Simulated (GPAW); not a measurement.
## 2H-WTe2 monolayer: work function by functional and basis

How far do functional and basis move the work function of 2H-WTe2 monolayer? Where a layer proves gapped, the work function hangs on where the smearing puts the Fermi level, and the band edges take its place.

Calculated with GPAW 26.7.0; GPAW, PAW setups; layer in a repeated cell with vacuum, relaxation of atoms and in-plane cell, in the first sound run; inputs show where later runs differ.

Most raw output is cut from this account.

### 1. Starting point

The cell holds 3 atoms: 2 Te and 1 W. Cell: a = 3.550 Å, b = 3.550 Å, c = 17.984 Å, α = 90.0°, β = 90.0°, γ = 120.0°. Vacuum lies along c.

### 2. Relaxation

The atoms are relaxed first, since the surface dipole, and with it the work function, follows the positions of the outer layers.

The input, run.py:

```python
import json
import numpy as np
from ase import Atoms
from ase.filters import FrechetCellFilter
from ase.optimize import BFGS
from gpaw import GPAW, PW

slab = Atoms(
    ['Te', 'W', 'Te'],
    positions=[
        [-0.00000, 2.04959, 7.00000],
        [0.00000, 0.00000, 8.99182],
        [-0.00000, 2.04959, 10.98363]],
    cell=[[3.55, 0.0, 0.0], [-1.775, 3.07439, 0.0], [0.0, 0.0, 17.9836]],
    pbc=[True, True, True])

slab.calc = GPAW(mode=PW(600), xc='PBE', kpts={'size': (9, 9, 1), 'gamma': True},
                 occupations={'name': 'fermi-dirac', 'width': 0.05}, nbands='160%',
                 convergence={'density': 1e-05}, maxiter=200,
                 symmetry={'tolerance': 1e-3}, txt='slab.txt')
result = {}
# The in-plane cell is free; stress needs a cell that repeats along all three vectors
path = []
opt = BFGS(FrechetCellFilter(slab, mask=[1, 1, 0, 0, 0, 1]), maxstep=0.2)
opt.attach(lambda: path.append((slab.get_potential_energy(), slab.positions.tolist(), slab.get_forces().tolist())))
result['relaxed'] = bool(opt.run(fmax=0.02, steps=45))
result['path'] = path
result['cell'] = slab.cell.tolist()
print('in-plane lattice', slab.cell.cellpar().round(4)[[0, 1, 5]])
energy = slab.get_potential_energy()
fermi = slab.calc.get_fermi_level()
v = slab.calc.get_electrostatic_potential().mean((0, 1)) - fermi
n = slab.calc.get_pseudo_density().mean((0, 1))
L = slab.cell[2, 2]
z = np.arange(len(v)) * L / len(v)
low, high = slab.positions[:, 2].min(), slab.positions[:, 2].max()
below, above = np.interp([low - 4.8, high + 4.8], z, v)
slopes = [np.interp(x, z, np.gradient(v, z)) for x in (low - 4.8, high + 4.8)]
eps = np.array([[slab.calc.get_eigenvalues(k, s) for k in range(len(slab.calc.get_ibz_k_points()))]
                for s in range(slab.calc.get_number_of_spins())]) - fermi
top, bottom = eps[eps < 0].max(), eps[eps > 0].min()
dipole = slab.get_dipole_moment()[2]
print(f'energy {energy:.4f} eV, Fermi level {fermi:.4f} eV, dipole {dipole:.5f} e A')
print(f'potential 4.8 A off the faces, from the Fermi level: lower {below:.4f} eV, upper {above:.4f} eV')
print(f'slope of the potential there: lower {slopes[0]:.5f}, upper {slopes[1]:.5f} eV/A')
print(f'nearest levels on the mesh: {top:.4f} and {bottom:.4f} eV')
print('magnetic moment', round(slab.get_magnetic_moment(), 3))
result.update(energy=energy, fermi=fermi, dipole=dipole, below=below, above=above, slopes=slopes, edges=[top, bottom],
              z=z.tolist(), v=v.tolist(), n=n.tolist(), positions=slab.positions.tolist(),
              forces=slab.get_forces(apply_constraint=False).tolist(), moments=slab.get_magnetic_moments().tolist())
json.dump(result, open('result.json', 'w'))
```

On the command line:

```console
$ OMP_NUM_THREADS=1 OPENBLAS_NUM_THREADS=1 python run.py
```

It took 3.3 min on 1 thread of Arm Neoverse V2, shared host; peak memory 0.33 GiB.

Numbers from this step:

```yaml
dipole_along_the_normal: -8.74e-5 e·Å
levels_nearest_the_fermi_level_on_the_mesh: -0.5392, 0.5386 eV from the Fermi level
```

The electrostatic potential energy of an electron (without an applied field's), less the Fermi level, planar mean by z:

| z (Å) | electrostatic potential energy of an electron (without an applied field's), less the Fermi level, planar mean (eV) |
| --- | --- |
| 0.0 | 4.16 |
| 0.5 | 4.16 |
| 1.0 | 4.16 |
| 1.5 | 4.16 |
| 2.0 | 4.16 |
| 2.5 | 4.16 |
| 3.0 | 4.16 |
| 3.5 | 4.16 |
| 4.0 | 4.15 |
| 4.5 | 4.12 |
| 5.0 | 4.01 |
| 5.5 | 3.56 |
| 6.0 | 1.75 |
| 6.5 | -4.90 |
| 7.0 | -18.9 |
| 7.5 | -15.5 |
| 8.0 | -5.43 |
| 8.5 | -10.2 |
| 9.0 | -18.7 |
| 9.5 | -9.81 |
| 10.0 | -5.52 |
| 10.5 | -16.0 |
| 11.0 | -18.5 |
| 11.5 | -4.56 |
| 12.0 | 1.85 |
| 12.5 | 3.58 |
| 13.0 | 4.01 |
| 13.5 | 4.12 |
| 14.0 | 4.15 |
| 14.5 | 4.16 |
| 15.0 | 4.16 |
| 15.5 | 4.16 |
| 16.0 | 4.16 |
| 16.5 | 4.16 |
| 17.0 | 4.16 |
| 17.5 | 4.16 |

Pseudo valence density, planar mean against z:

z (Å), pseudo valence density, planar mean (e/Å³) and a bar from the least value:
```
     0.00       0.00 
     0.51       0.00 
     1.03       0.00 
     1.37       0.00 
     1.88       0.00 
     2.40       0.00 
     2.91       0.00 
     3.43       0.00 
     3.77       0.00 
     4.28       0.00 
     4.80       0.00 
     5.31       0.02 
     5.82       0.06 ##
     6.34       0.21 #####
     6.68       0.30 ########
     7.19       0.11 ###
     7.71       0.38 #########
     8.22       0.39 ##########
     8.73       0.94 ########################
     9.08       1.19 ##############################
     9.59       0.47 ############
    10.11       0.38 ##########
    10.62       0.19 #####
    11.13       0.25 ######
    11.48       0.27 #######
    11.99       0.10 ##
    12.50       0.02 #
    13.02       0.01 
    13.53       0.00 
    14.04       0.00 
    14.39       0.00 
    14.90       0.00 
    15.41       0.00 
    15.93       0.00 
    16.44       0.00 
    16.78       0.00 
    17.30       0.00 
    17.81       0.00
```

The relaxation lowered the energy of the cell by 0.393 eV (energies extrapolated to zero smearing; the optimiser's log prints free energies). The largest force left on a free atom is 0.0012 eV/Å.

### 3. Plane waves, PBE

The work function is the vacuum plateau of the electrostatic potential less the Fermi level; a dipole layer lets the two faces have plateaus of their own.

This step: GPAW, PAW setups; slab in vacuum (GPAW 26.7.0).

The cell differs from the one that the last finished run ended in (c 17.984 → 17.625 Å).

run.py: that of step 2 with these lines changed.

```diff
@@ -3,4 +3,2 @@
 from ase import Atoms
-from ase.filters import FrechetCellFilter
-from ase.optimize import BFGS
 from gpaw import GPAW, PW
@@ -10,21 +8,14 @@
     positions=[
-        [-0.00000, 2.04959, 7.00000],
-        [0.00000, 0.00000, 8.99182],
-        [-0.00000, 2.04959, 10.98363]],
-    cell=[[3.55, 0.0, 0.0], [-1.775, 3.07439, 0.0], [0.0, 0.0, 17.9836]],
-    pbc=[True, True, True])
+        [-0.00000, 2.04935, 7.00000],
+        [0.00000, -0.00000, 8.81240],
+        [-0.00000, 2.04935, 10.62479]],
+    cell=[[3.54959, -0.0, 0.0], [-1.7748, 3.07404, 0.0], [0.0, 0.0, 17.6248]],
+    pbc=[True, True, False])
 
-slab.calc = GPAW(mode=PW(600), xc='PBE', kpts={'size': (9, 9, 1), 'gamma': True},
+slab.calc = GPAW(mode=PW(400), xc='PBE', kpts={'size': (9, 9, 1), 'gamma': True},
                  occupations={'name': 'fermi-dirac', 'width': 0.05}, nbands='160%',
                  convergence={'density': 1e-05}, maxiter=200,
+                 poissonsolver={'dipolelayer': 'xy'},
                  symmetry={'tolerance': 1e-3}, txt='slab.txt')
 result = {}
-# The in-plane cell is free; stress needs a cell that repeats along all three vectors
-path = []
-opt = BFGS(FrechetCellFilter(slab, mask=[1, 1, 0, 0, 0, 1]), maxstep=0.2)
-opt.attach(lambda: path.append((slab.get_potential_energy(), slab.positions.tolist(), slab.get_forces().tolist())))
-result['relaxed'] = bool(opt.run(fmax=0.02, steps=45))
-result['path'] = path
-result['cell'] = slab.cell.tolist()
-print('in-plane lattice', slab.cell.cellpar().round(4)[[0, 1, 5]])
 energy = slab.get_potential_energy()
```

Run time: 19 s. Hardware: 1 thread; peak memory 0.19 GiB.

Numbers from this step:

```yaml
dipole_along_the_normal: -5.79e-4 e·Å
levels_nearest_the_fermi_level_on_the_mesh: -0.5392, 0.5385 eV from the Fermi level
upper_work_function: 4.160 eV
lower_work_function: 4.159 eV
upper_ionisation_energy: 4.699 eV
```

Electrostatic potential energy of an electron (without an applied field's), less the Fermi level, planar mean against z:

z (Å), electrostatic potential energy of an electron (without an applied field's), less the Fermi level, planar mean (eV) and a bar from the least value:
```
      0.0        4.2 ##############################
      0.5        4.2 ##############################
      1.0        4.2 ##############################
      1.5        4.2 ##############################
      2.0        4.2 ##############################
      2.5        4.2 ##############################
      3.0        4.2 ##############################
      3.5        4.2 ##############################
      4.0        4.1 ##############################
      4.5        4.1 ##############################
      5.0        3.9 ##############################
      5.5        3.2 #############################
      6.0        0.2 #########################
      6.5       -9.6 ##############
      7.0      -20.9 
      7.5      -10.6 ############
      8.0       -5.4 ###################
      8.5      -14.4 ########
      9.0      -16.9 #####
      9.5       -6.6 #################
     10.0       -7.9 ################
     10.5      -20.1 #
     11.0      -13.4 #########
     11.5       -1.4 #######################
     12.0        2.7 ############################
     12.5        3.8 ##############################
     13.0        4.1 ##############################
     13.5        4.1 ##############################
     14.0        4.2 ##############################
     14.5        4.2 ##############################
     15.0        4.2 ##############################
     15.5        4.2 ##############################
     16.0        4.2 ##############################
     16.5        4.2 ##############################
     17.0        4.2 ##############################
     17.5        4.2 ##############################
```

Pseudo valence density, planar mean against z:

z (Å), pseudo valence density, planar mean (e/Å³) and a bar from the least value:
```
     0.00       0.00 
     0.63       0.00 
     1.26       0.00 
     1.89       0.00 
     2.31       0.00 
     2.94       0.00 
     3.57       0.00 
     4.20       0.00 
     4.83       0.01 
     5.46       0.04 #
     6.08       0.18 #####
     6.50       0.30 #########
     7.13       0.16 #####
     7.76       0.38 ###########
     8.39       0.67 ####################
     9.02       1.02 ##############################
     9.65       0.38 ###########
    10.28       0.30 #########
    10.91       0.22 #######
    11.33       0.26 ########
    11.96       0.07 ##
    12.59       0.01 
    13.22       0.00 
    13.85       0.00 
    14.48       0.00 
    15.11       0.00 
    15.53       0.00 
    16.16       0.00 
    16.79       0.00 
    17.41       0.00
```

The layer is gapped, so the Fermi level lies somewhere inside the gap, set by smearing and numerics, and these work functions are no property of the material; the band edges below the vacuum level are. The potential is flat to 2.3e-4 eV/Å where it is read, so the vacuum is wide enough.

### 4. Self-consistent run: xc = "LDA"

The same geometry under LDA, to see how far the functional moves the levels against the vacuum.

run.py: that of step 3 with these lines changed.

```diff
@@ -14,3 +14,3 @@
 
-slab.calc = GPAW(mode=PW(400), xc='PBE', kpts={'size': (9, 9, 1), 'gamma': True},
+slab.calc = GPAW(mode=PW(400), xc='LDA', kpts={'size': (9, 9, 1), 'gamma': True},
                  occupations={'name': 'fermi-dirac', 'width': 0.05}, nbands='160%',
```

Wall time 18 s (1 thread); peak memory 0.19 GiB.

Numbers from this step:

```yaml
dipole_along_the_normal: -5.88e-4 e·Å
levels_nearest_the_fermi_level_on_the_mesh: -0.5337, 0.5329 eV from the Fermi level
upper_work_function: 4.446 eV
lower_work_function: 4.445 eV
upper_ionisation_energy: 4.980 eV
```

The electrostatic potential energy of an electron (without an applied field's), less the Fermi level, planar mean by z:

| z (Å) | electrostatic potential energy of an electron (without an applied field's), less the Fermi level, planar mean (eV) |
| --- | --- |
| 0.0 | 4.45 |
| 0.5 | 4.45 |
| 1.0 | 4.45 |
| 1.5 | 4.45 |
| 2.0 | 4.45 |
| 2.5 | 4.44 |
| 3.0 | 4.44 |
| 3.5 | 4.44 |
| 4.0 | 4.43 |
| 4.5 | 4.39 |
| 5.0 | 4.20 |
| 5.5 | 3.45 |
| 6.0 | 0.515 |
| 6.5 | -9.23 |
| 7.0 | -20.6 |
| 7.5 | -10.3 |
| 8.0 | -5.07 |
| 8.5 | -14.1 |
| 9.0 | -16.6 |
| 9.5 | -6.28 |
| 10.0 | -7.50 |
| 10.5 | -19.7 |
| 11.0 | -13.1 |
| 11.5 | -1.05 |
| 12.0 | 3.04 |
| 12.5 | 4.10 |
| 13.0 | 4.36 |
| 13.5 | 4.43 |
| 14.0 | 4.44 |
| 14.5 | 4.45 |
| 15.0 | 4.45 |
| 15.5 | 4.45 |
| 16.0 | 4.45 |
| 16.5 | 4.45 |
| 17.0 | 4.45 |
| 17.5 | 4.45 |

The pseudo valence density, planar mean oscillates, so the rows of the table below give means over windows of 1 Å about each position, cut where the curve ends. Its maxima inside the range that stand out by 2 % of the span (Å: e/Å³): 6.5: 0.298, 8.8: 1.22, 11.1: 0.298. Its minima: 6.9: 0.112, 10.7: 0.112.

The pseudo valence density, planar mean by z; means over each step:

z (Å), pseudo valence density, planar mean (e/Å³) and a bar:
```
        3       0.00 
        4       0.00 
        5       0.02 #
        6       0.16 #####
        7       0.22 ########
        8       0.47 ################
        9       0.88 ##############################
       10       0.34 ############
       11       0.21 #######
       12       0.08 ###
       13       0.01 
       14       0.00 
       15       0.00
```

Force by atom:

| atom | x (eV/Å) | y (eV/Å) | z (eV/Å) | size |
| --- | --- | --- | --- | --- |
| Te1 | 0.000 | 0.000 | 0.707 | 0.707 |
| W2 | 0.000 | 0.000 | 0.000 | 0.000 |
| Te3 | 0.000 | 0.000 | -0.707 | 0.707 |

The highest filled level lies 0.534 eV under the Fermi level, so the ionisation energy from the upper face is 4.446 + 0.534 = 4.980 eV, against 4.699 eV in the base run.

### 5. Self-consistent run: xc = "RPBE"

The same geometry under RPBE, to see how far the functional moves the levels against the vacuum.

run.py: that of step 4 with these lines changed.

```diff
@@ -14,3 +14,3 @@
 
-slab.calc = GPAW(mode=PW(400), xc='LDA', kpts={'size': (9, 9, 1), 'gamma': True},
+slab.calc = GPAW(mode=PW(400), xc='RPBE', kpts={'size': (9, 9, 1), 'gamma': True},
                  occupations={'name': 'fermi-dirac', 'width': 0.05}, nbands='160%',
```

Run time: 20 s. Hardware: 1 thread; peak memory 0.2 GiB.

Numbers from this step:

```
dipole along the normal                    : -5.76e-4 e·Å
levels nearest the Fermi level on the mesh : -0.5400, 0.5394 eV from the Fermi level
upper work function                        : 4.046 eV
lower work function                        : 4.045 eV
upper ionisation energy                    : 4.586 eV
```

The highest filled level lies 0.540 eV under the Fermi level, so the ionisation energy from the upper face is 4.046 + 0.540 = 4.586 eV, against 4.699 eV in the base run.

### 6. Self-consistent run: xc = "vdW-DF2"

The same geometry under vdW-DF2, to see how far the functional moves the levels against the vacuum (the van der Waals functionals take revPBE setups).

run.py: that of step 5 with these lines changed.

```diff
@@ -14,3 +14,3 @@
 
-slab.calc = GPAW(mode=PW(400), xc='RPBE', kpts={'size': (9, 9, 1), 'gamma': True},
+slab.calc = GPAW(mode=PW(400), xc='vdW-DF2', kpts={'size': (9, 9, 1), 'gamma': True},
                  occupations={'name': 'fermi-dirac', 'width': 0.05}, nbands='160%',
```

Wall time 27 s (1 thread); peak memory 0.35 GiB.

Numbers from this step:

```yaml
dipole_along_the_normal: -5.77e-4 e·Å
levels_nearest_the_fermi_level_on_the_mesh: -0.5453, 0.5445 eV from the Fermi level
upper_work_function: 4.503 eV
lower_work_function: 4.502 eV
upper_ionisation_energy: 5.048 eV
```

Table of electrostatic potential energy of an electron (without an applied field's), less the Fermi level, planar mean by z:

z (Å), electrostatic potential energy of an electron (without an applied field's), less the Fermi level, planar mean (eV) and a bar from the least value:
```
      0.0        4.5 ##############################
      0.5        4.5 ##############################
      1.0        4.5 ##############################
      1.5        4.5 ##############################
      2.0        4.5 ##############################
      2.5        4.5 ##############################
      3.0        4.5 ##############################
      3.5        4.5 ##############################
      4.0        4.5 ##############################
      4.5        4.4 ##############################
      5.0        4.2 ##############################
      5.5        3.3 #############################
      6.0        0.3 #########################
      6.5       -9.6 #############
      7.0      -21.1 
      7.5      -10.8 ############
      8.0       -5.7 ##################
      8.5      -14.7 #######
      9.0      -17.2 #####
      9.5       -6.9 #################
     10.0       -8.1 ###############
     10.5      -20.2 #
     11.0      -13.5 #########
     11.5       -1.3 #######################
     12.0        2.9 ############################
     12.5        4.1 #############################
     13.0        4.4 ##############################
     13.5        4.5 ##############################
     14.0        4.5 ##############################
     14.5        4.5 ##############################
     15.0        4.5 ##############################
     15.5        4.5 ##############################
     16.0        4.5 ##############################
     16.5        4.5 ##############################
     17.0        4.5 ##############################
     17.5        4.5 ##############################
```

The highest filled level lies 0.545 eV under the Fermi level, so the ionisation energy from the upper face is 4.503 + 0.545 = 5.048 eV, against 4.699 eV in the base run.

### 7. OptPBE vdW: xc = "optPBE-vdW"

The same geometry under optPBE-vdW, to see how far the functional moves the levels against the vacuum (the van der Waals functionals take revPBE setups).

run.py: that of step 6 with these lines changed.

```diff
@@ -14,3 +14,3 @@
 
-slab.calc = GPAW(mode=PW(400), xc='vdW-DF2', kpts={'size': (9, 9, 1), 'gamma': True},
+slab.calc = GPAW(mode=PW(400), xc='optPBE-vdW', kpts={'size': (9, 9, 1), 'gamma': True},
                  occupations={'name': 'fermi-dirac', 'width': 0.05}, nbands='160%',
```

Wall time 26 s (1 thread); peak memory 0.35 GiB.

This step gave:

| Property | Result |
| --- | --- |
| levels nearest the Fermi level on the mesh | -0.5411, 0.5403 eV from the Fermi level |
| upper work function | 4.385 eV |
| lower work function | 4.384 eV |
| upper ionisation energy | 4.926 eV |

The highest filled level lies 0.541 eV under the Fermi level, so the ionisation energy from the upper face is 4.385 + 0.541 = 4.926 eV, against 4.699 eV in the base run.

### 8. Self-consistent run: xc = "revPBE"

The same geometry under revPBE, to see how far the functional moves the levels against the vacuum.

run.py: that of step 7 with these lines changed.

```diff
@@ -14,3 +14,3 @@
 
-slab.calc = GPAW(mode=PW(400), xc='optPBE-vdW', kpts={'size': (9, 9, 1), 'gamma': True},
+slab.calc = GPAW(mode=PW(400), xc='revPBE', kpts={'size': (9, 9, 1), 'gamma': True},
                  occupations={'name': 'fermi-dirac', 'width': 0.05}, nbands='160%',
```

Wall time 19 s (1 thread); peak memory 0.2 GiB.

Numbers from this step:

* levels nearest the Fermi level on the mesh: -0.5398, 0.5392 eV from the Fermi level
* upper work function: 4.051 eV
* lower work function: 4.050 eV
* upper ionisation energy: 4.591 eV

The highest filled level lies 0.540 eV under the Fermi level, so the ionisation energy from the upper face is 4.051 + 0.540 = 4.591 eV, against 4.699 eV in the base run.

### 9. Real-space grid: mode = "fd"

A real-space grid is a second complete basis, so it checks the plane-wave result.

run.py: that of step 8 with these lines changed.

```diff
@@ -3,3 +3,3 @@
 from ase import Atoms
-from gpaw import GPAW, PW
+from gpaw import GPAW
 
@@ -14,3 +14,3 @@
 
-slab.calc = GPAW(mode=PW(400), xc='revPBE', kpts={'size': (9, 9, 1), 'gamma': True},
+slab.calc = GPAW(mode='fd', h=0.18, xc='PBE', kpts={'size': (9, 9, 1), 'gamma': True},
                  occupations={'name': 'fermi-dirac', 'width': 0.05}, nbands='160%',
```

The job ended after 40 s (1 thread; peak memory 0.37 GiB).

This step gave:

| Item | Value |
| --- | --- |
| dipole along the normal | -9.69e-5 e·Å |
| levels nearest the Fermi level on the mesh | -0.5394, 0.5387 eV from the Fermi level |
| upper work function | 4.163 eV |
| lower work function | 4.162 eV |
| upper ionisation energy | 4.703 eV |

The highest filled level lies 0.539 eV under the Fermi level, so the ionisation energy from the upper face is 4.163 + 0.539 = 4.703 eV, against 4.699 eV in the base run.

[end of part 1 of 2]

[Logs are printed without paths, hosts, clocks, repeated set-up lines and the standing remarks that a program may print on its own settings, such as how far it seeks lower states.]

[Hosts, paths, dates, database ids (printed as entryN), source tags and the programs' standing remarks are cut or masked in the printed files.]
